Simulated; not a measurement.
# WS2 (1T sheet): Hubbard U and Hund's J by constrained RPA, part 2 of 2

Aim: U, U′ and J for the W t2g shell of WS2 (1T sheet).

Non-magnetic PBE, then constrained RPA, plane waves, PAW.

So far. Step 3 (Constrained RPA: W t2g + anion p, bands v7 to c2, 6×6×1 …): On the W t2g shell, screening brings the on-site interaction from 12.4 eV down to U = 4.43 eV.

**4. Constrained RPA: W d + anion p, bands v7 to c4, 6×6×1 mesh, medium accuracy**

Level of this step: constrained RPA on PBE, plane waves, PAW.

The input, input.yaml:

```yaml
crystal:
  lattice:
    - [0.0, 2.26637221, 2.26637221]
    - [2.26637221, -2.26637221, 0.0]
    - [17.09949059, 17.09949059, -17.09949059]
  atoms:
    - { symbol: W, position: [0.0, 0.0, 0.3192165679] }
    - { symbol: S, position: [0.3333333333, 0.6666666667, 0.3725653752] }
    - { symbol: S, position: [0.6666666667, 0.3333333333, 0.2658677606] }
  periodic: [true, true, false]
kpoints:
  mp_grid: { grid: [12, 12, 1] }
hamiltonian:
  xc: pbe
scf:
  occupations: { method: gaussian, width: 0.08 }
  n_extra_bands: 19
  max_iter: 150
  lower_state_search: "off"
output:
  crpa:
    kmesh: [6, 6, 1]
    target_bands: [v7, c4]
    projections: [{ species: W, l: d, shell: 5 }, { species: S, l: p, shell: 3 }]
  local_orbitals:
    kmesh: [12, 12, 1]
    orbitals: [{ species: W, l: d, shell: 5 }, { species: S, l: p, shell: 3 }]
    window: { bands: [v7, c4] }
    seedname: lo
```

The run is started by

```sh
$ dft run input.yaml --threads 4 --pin off --max-ram 14745MiB --backend cpu --events-out ev --progress --plain --runs-dir out
```

Numbers of over 12 decimals in the logs are rounded to 6 here.

Log:

```text
[...]
Crystal: 3 atoms, lattice volume = 263.492 Å³
Basis set: ecut = 420 eV, 5211 PW (Γ)
Bands: 32, of which v1, the nominal top of the filled ones, is band 13 counted from 1 (12 counted from 0)
Symmetry: 12 space group operations
[...]
k-points: 19 of 144
[...]
SCF iter   1: F=—  HF=-12190.537359 eV  |F-HF|=—  |Δ(HF+E_count)|=         —  Δρ=1.98e-3  dr2=1.30e-2  ethr=1.77e-3  ⟨swp⟩=12.5  Hψ=5367  notcnv=0  defer=134
[...]
SCF iter   6: F=-12190.538402 eV  HF=-12190.538402 eV  |F-HF|=3.30e-8  |Δ(HF+E_count)|=   2.46e-7  Δρ=3.90e-6  dr2=6.03e-8  ethr=3.85e-10  ⟨swp⟩=19.8  Hψ=6338  notcnv=0
SCF 1 converged in 6 iterations: F = -12190.538402 eV  dr2 = 6.03e-8
[...]
cRPA screening: q 1/36
cRPA screening: q 2/36
cRPA screening: q 6/36 (q-point 3)
cRPA screening: q 10/36 (q-point 4)
cRPA screening: q 12/36 (q-point 8)
cRPA screening: q 14/36 (q-point 9)
cRPA screening: q 18/36 (q-point 10)
cRPA screening: q 22/36 (q-point 11)
cRPA screening: q 26/36 (q-point 12)
cRPA screening: q 28/36 (q-point 15)
cRPA screening: q 30/36 (q-point 16)
cRPA screening: q 34/36 (q-point 17)
cRPA screening: q 36/36 (q-point 22)
SCF converged after 6 iterations
Free energy (F): -12190.538402 eV
[...]
Internal energy: -12190.529687 eV  (E = F + TS)
E sigma→0 (E₀):  -12190.534045 eV
Entropy (-TS):   -0.008715 eV (-2.905 meV/atom)
Fermi energy:    -4.894293 eV
[...]
--- Band table (eV; the first three rows and the last of 19) ---
  k-point 0: bands = [... 9 lower, -8.1222, -5.7728, -5.6967, -5.6967, -5.4382, -5.4382, -1.5104, -1.5104, ... 15 higher]
  k-point 1: bands = [... 9 lower, -7.7888, -6.6654, -6.2935, -5.7975, -4.9426, -4.8473, -1.8617, -1.5531, ... 15 higher]
  k-point 2: bands = [... 9 lower, -8.1489, -7.3867, -6.8464, -5.9977, -4.5704, -4.3032, -2.2754, -1.5748, ... 15 higher]
  k-point 18: bands = [... 9 lower, -9.0606, -9.0606, -8.9238, -4.2338, -4.2338, -4.0358, -1.2598, -1.2598, ... 15 higher]
  the weakly bound empty levels are not read free of the cell's end (no_gap_told)
[...]
bands read: the sum over 34 bands ends inside a degenerate multiplet in 3 slots, whose members it reads at an even weight; the widest, k=0: bands 34 to 35 (counted from 1) at 1/2 each
  χ-basis size per q: N_G = 855..981
[...]
Site 0, 5D, 5 of 5 d orbitals (Wannier functions 1, 2, 3, 4, 5; wannier90's mr 1, 2, 3, 4, 5):
      screened: U = 6.1088 eV, U' = 5.3829 eV, J = 0.3409 eV
      screened, to within: U = 1.9e-2 eV, U' = 1.9e-2 eV, J = 6.5e-4 eV
      bare: V = 12.1326 eV, V' = 11.1697 eV, J = 0.4508 eV
    Site 1, 3P, 3 of 3 p orbitals (Wannier functions 6, 7, 8; wannier90's mr 1, 2, 3):
      screened: U = 6.4496 eV, U' = 5.5197 eV, J = 0.4432 eV
      screened, to within: U = 1.7e-2 eV, U' = 1.7e-2 eV, J = 9.0e-4 eV
      bare: V = 12.2093 eV, V' = 10.8046 eV, J = 0.6627 eV
    Site 2, 3P, 3 of 3 p orbitals (Wannier functions 9, 10, 11; wannier90's mr 1, 2, 3):
      screened: U = 6.4496 eV, U' = 5.5197 eV, J = 0.4432 eV
      screened, to within: U = 1.7e-2 eV, U' = 1.7e-2 eV, J = 9.0e-4 eV
      bare: V = 12.2093 eV, V' = 10.8046 eV, J = 0.6627 eV
[...]
```

The job ended after 5.5 min (4 threads of Arm Neoverse V1, shared host; peak memory 1.8 GiB; 21 min of CPU time).

This step gave:

```yaml
u: 6.109 eV
u_prime_inter_orbital: 5.383 eV
j: 0.3409 eV
bare_v: 12.13 eV
bare_j: 0.4508 eV
stated_bound_on_u: 0.01868 eV
u_over_bare_v: 0.5035
electrons_in_the_window: 14.00
head_of_the_constrained_inverse_dielectric_matrix: 0.8166
least_eigenvalue_of_the_projection_s_overlap: 0.2020
target_functions: 11
bands_in_the_sums: 34
r_m_s_miss_of_the_model_bands: 0.004098 eV
width_of_the_target_bands: 12.13 eV
weight_of_the_projected_orbitals_in_the_window: 0.9155
```

On the W d shell, screening brings the on-site interaction from 12.1 eV down to U = 6.11 eV.

Kanamori averages over each shell's functions. Crpa shells, by row:

| site | element | shell | orbitals | U (eV) | U' (eV) | J (eV) | bare V (eV) | bare V' (eV) | bare J (eV) | bound on U (eV) |
| --- | --- | --- | --- | --- | --- | --- | --- | --- | --- | --- |
| 1 | W | 5D | 5 | 6.109 | 5.383 | 0.3409 | 12.13 | 11.17 | 0.4508 | 0.01868 |
| 2 | S | 3P | 3 | 6.45 | 5.52 | 0.4432 | 12.21 | 10.8 | 0.6627 | 0.01694 |
| 3 | S | 3P | 3 | 6.45 | 5.52 | 0.4432 | 12.21 | 10.8 | 0.6627 | 0.01694 |

Density-density elements U_iijj, eV. U matrix, by row:

| orbital | W1 dz2 | W1 dxz | W1 dyz | W1 dx2-y2 | W1 dxy | S2 pz | S2 px | S2 py | S3 pz | S3 px | S3 py |
| --- | --- | --- | --- | --- | --- | --- | --- | --- | --- | --- | --- |
| W1 dz2 | 5.861 | 5.473 | 5.473 | 5.068 | 5.214 | 2.998 | 3.192 | 2.989 | 3.512 | 3.234 | 3.234 |
| W1 dxz | 5.473 | 6.274 | 5.48 | 5.301 | 5.48 | 3.193 | 3.424 | 3.14 | 3.424 | 3.193 | 3.14 |
| W1 dyz | 5.473 | 5.48 | 6.274 | 5.301 | 5.48 | 2.971 | 3.158 | 2.971 | 3.424 | 3.14 | 3.193 |
| W1 dx2-y2 | 5.068 | 5.301 | 5.301 | 5.861 | 5.559 | 3.149 | 3.405 | 3.159 | 3.086 | 2.914 | 2.914 |
| W1 dxy | 5.214 | 5.48 | 5.48 | 5.559 | 6.274 | 3.14 | 3.424 | 3.193 | 3.158 | 2.971 | 2.971 |
| S2 pz | 2.998 | 3.193 | 2.971 | 3.149 | 3.14 | 6.45 | 5.52 | 5.52 | 2.587 | 2.6 | 2.533 |
| S2 px | 3.192 | 3.424 | 3.158 | 3.405 | 3.424 | 5.52 | 6.45 | 5.52 | 2.6 | 2.587 | 2.533 |
| S2 py | 2.989 | 3.14 | 2.971 | 3.159 | 3.193 | 5.52 | 5.52 | 6.45 | 2.533 | 2.533 | 2.484 |
| S3 pz | 3.512 | 3.424 | 3.424 | 3.086 | 3.158 | 2.587 | 2.6 | 2.533 | 6.45 | 5.52 | 5.52 |
| S3 px | 3.234 | 3.193 | 3.14 | 2.914 | 2.971 | 2.6 | 2.587 | 2.533 | 5.52 | 6.45 | 5.52 |
| S3 py | 3.234 | 3.14 | 3.193 | 2.914 | 2.971 | 2.533 | 2.533 | 2.484 | 5.52 | 5.52 | 6.45 |

Exchange elements U_ijji, eV. J matrix, by row:

| orbital | W1 dz2 | W1 dxz | W1 dyz | W1 dx2-y2 | W1 dxy | S2 pz | S2 px | S2 py | S3 pz | S3 px | S3 py |
| --- | --- | --- | --- | --- | --- | --- | --- | --- | --- | --- | --- |
| W1 dz2 | - | 0.275 | 0.275 | 0.397 | 0.383 | 0.017 | 0.051 | 0.026 | 0.147 | 0.072 | 0.072 |
| W1 dxz | 0.275 | - | 0.382 | 0.347 | 0.382 | 0.047 | 0.087 | 0.01 | 0.087 | 0.047 | 0.01 |
| W1 dyz | 0.275 | 0.382 | - | 0.347 | 0.382 | 0.005 | 0.023 | 0.005 | 0.087 | 0.01 | 0.047 |
| W1 dx2-y2 | 0.397 | 0.347 | 0.347 | - | 0.239 | 0.059 | 0.115 | 0.05 | 0.019 | 0.005 | 0.005 |
| W1 dxy | 0.383 | 0.382 | 0.382 | 0.239 | - | 0.01 | 0.087 | 0.047 | 0.023 | 0.005 | 0.005 |
| S2 pz | 0.017 | 0.047 | 0.005 | 0.059 | 0.01 | - | 0.443 | 0.443 | 0.006 | 0.008 | 0.006 |
| S2 px | 0.051 | 0.087 | 0.023 | 0.115 | 0.087 | 0.443 | - | 0.443 | 0.008 | 0.006 | 0.006 |
| S2 py | 0.026 | 0.01 | 0.005 | 0.05 | 0.047 | 0.443 | 0.443 | - | 0.006 | 0.006 | 0.001 |
| S3 pz | 0.147 | 0.087 | 0.087 | 0.019 | 0.023 | 0.006 | 0.008 | 0.006 | - | 0.443 | 0.443 |
| S3 px | 0.072 | 0.047 | 0.01 | 0.005 | 0.005 | 0.008 | 0.006 | 0.006 | 0.443 | - | 0.443 |
| S3 py | 0.072 | 0.01 | 0.047 | 0.005 | 0.005 | 0.006 | 0.006 | 0.001 | 0.443 | 0.443 | - |

Projected local orbitals of the target window. Electronic bands along the path, in eV, zero at the Fermi level; # counts the bands kept:

| point | #4 | #5 | #6 | #7 | #8 | #9 | #10 | #11 |
| --- | --- | --- | --- | --- | --- | --- | --- | --- |
| Γ | -3.23 | -0.88 | -0.80 | -0.80 | -0.54 | -0.54 | 3.38 | 3.38 |
| halfway | -3.92 | -2.59 | -2.19 | -1.54 | 0.70 | 0.93 | 2.84 | 3.43 |
| M | -4.29 | -3.20 | -2.19 | -1.95 | 1.61 | 2.29 | 3.77 | 4.07 |
| halfway | -4.41 | -3.99 | -3.31 | -0.73 | 1.35 | 1.83 | 2.99 | 4.25 |
| K | -4.17 | -4.17 | -4.03 | 0.66 | 0.66 | 0.86 | 3.63 | 3.63 |
| halfway | -3.78 | -3.65 | -2.41 | -0.69 | 0.04 | 1.48 | 2.58 | 3.65 |
| Γ | -3.23 | -0.88 | -0.80 | -0.80 | -0.54 | -0.54 | 3.38 | 3.38 |

The same for Kohn-Sham, solved directly:

| point | #4 | #5 | #6 | #7 | #8 | #9 | #10 | #11 |
| --- | --- | --- | --- | --- | --- | --- | --- | --- |
| Γ | -3.23 | -0.88 | -0.80 | -0.80 | -0.54 | -0.54 | 3.38 | 3.38 |
| M | -4.29 | -3.20 | -2.19 | -1.95 | 1.61 | 2.29 | 3.77 | 4.07 |
| K | -4.17 | -4.17 | -4.03 | 0.66 | 0.66 | 0.86 | 3.63 | 3.63 |
| Γ | -3.23 | -0.88 | -0.80 | -0.80 | -0.54 | -0.54 | 3.38 | 3.38 |

Onsite levels, by row:

| orbital | level less Fermi level (eV) |
| --- | --- |
| W1 dz2 | 0.1636 |
| W1 dxz | -1.173 |
| W1 dyz | -1.173 |
| W1 dx2-y2 | 0.1636 |
| W1 dxy | -1.173 |
| S2 pz | -2.611 |
| S2 px | -2.611 |
| S2 py | -2.611 |
| S3 pz | -2.611 |
| S3 px | -2.611 |
| S3 py | -2.611 |

Largest distinct elements between sites. Hoppings, by row:

| from | to | cell | distance (Å) | t (eV) |
| --- | --- | --- | --- | --- |
| S2 pz | W1 dz2 | 1 1 0 | 2.433 | -2.179 |
| W1 dx2-y2 | S3 px | -1 -1 0 | 2.433 | -1.887 |
| W1 dyz | S2 py | -1 -1 0 | 2.433 | 1.161 |
| S3 py | W1 dz2 | 1 0 0 | 2.433 | 1.089 |
| W1 dxz | W1 dxz | -1 -1 0 | 3.205 | -0.8701 |
| S2 py | S2 pz | -1 0 0 | 3.205 | 0.7388 |
| S2 py | S3 pz | 0 1 0 | 3.662 | -0.4023 |
| S3 py | S3 px | 0 1 0 | 3.205 | -0.382 |
| W1 dxy | W1 dz2 | 0 1 0 | 3.205 | -0.3742 |
| W1 dx2-y2 | W1 dx2-y2 | 0 1 0 | 3.205 | -0.3618 |
| W1 dxz | W1 dx2-y2 | 1 1 0 | 3.205 | -0.3241 |
| W1 dyz | W1 dxy | -1 -1 0 | 3.205 | 0.3003 |

**5. The windows together**

Times are wall times on 4 threads of Arm Neoverse V1, shared host, good to a factor of about two.

| target | bands | functions | width (eV) | bare V (eV) | U (eV) | U′ (eV) | J (eV) | U/V | time |
| --- | --- | --- | --- | --- | --- | --- | --- | --- | --- |
| W t2g + anion p | v7–c2 | 9 | 9.84 | 12.37 | 4.43 | 3.65 | 0.36 | 0.36 | 3.9 min |
| W d + anion p | v7–c4 | 11 | 12.13 | 12.13 | 6.11 | 5.38 | 0.34 | 0.50 | 5.5 min |

**6. Summary of results**

| Quantity | Value |
| --- | --- |
| W t2g + anion p | U 4.43 eV, U′ 3.65 eV, J 0.36 eV, bare V 12.4 eV |
| W d + anion p | U 6.11 eV, U′ 5.38 eV, J 0.34 eV, bare V 12.1 eV |
| method | constrained RPA on non-magnetic PBE, 6×6×1 mesh, static; search for lower states off |

**Reading.** For W t2g + anion p, screening cuts the on-site interaction from 12.37 eV to 4.43 eV (36 %), while J goes only from 0.50 eV to 0.36 eV: the monopole is screened far more than the multipoles. U − 2J differs from U′ by +0.06 eV, so the Kanamori relation holds well. With the window W d + anion p U becomes 6.11 eV and the bare V 12.13 eV, so U/V goes from 0.36 to 0.50. The parent state is non-magnetic and the interaction static (zero frequency); U depends on the window and the orbitals, so it belongs to this model alone. The bands cross the Fermi level under this constraint, which need not be the crystal's state: magnetic order, correlation or a lattice distortion may open a gap. Spin-orbit coupling, which is strong for atoms this heavy, is left out. A window that holds the anion p bands defines a model with explicit ligands; its U belongs to that model and is not the U of DFT+U.

[Paths, hosts, dates, memory and timing lines, banners, echoed tables and standing remarks are left out of the program output.]

[Logs are printed without paths, hosts, clocks, repeated set-up lines and the standing remarks that a program may print on its own settings, such as how far it seeks lower states.]

[Runs of the session that timed out or met a known fault of the program may be left out.]

[Hosts, paths, dates, database ids (printed as entryN), source tags and the programs' standing remarks are cut or masked in the printed files.]
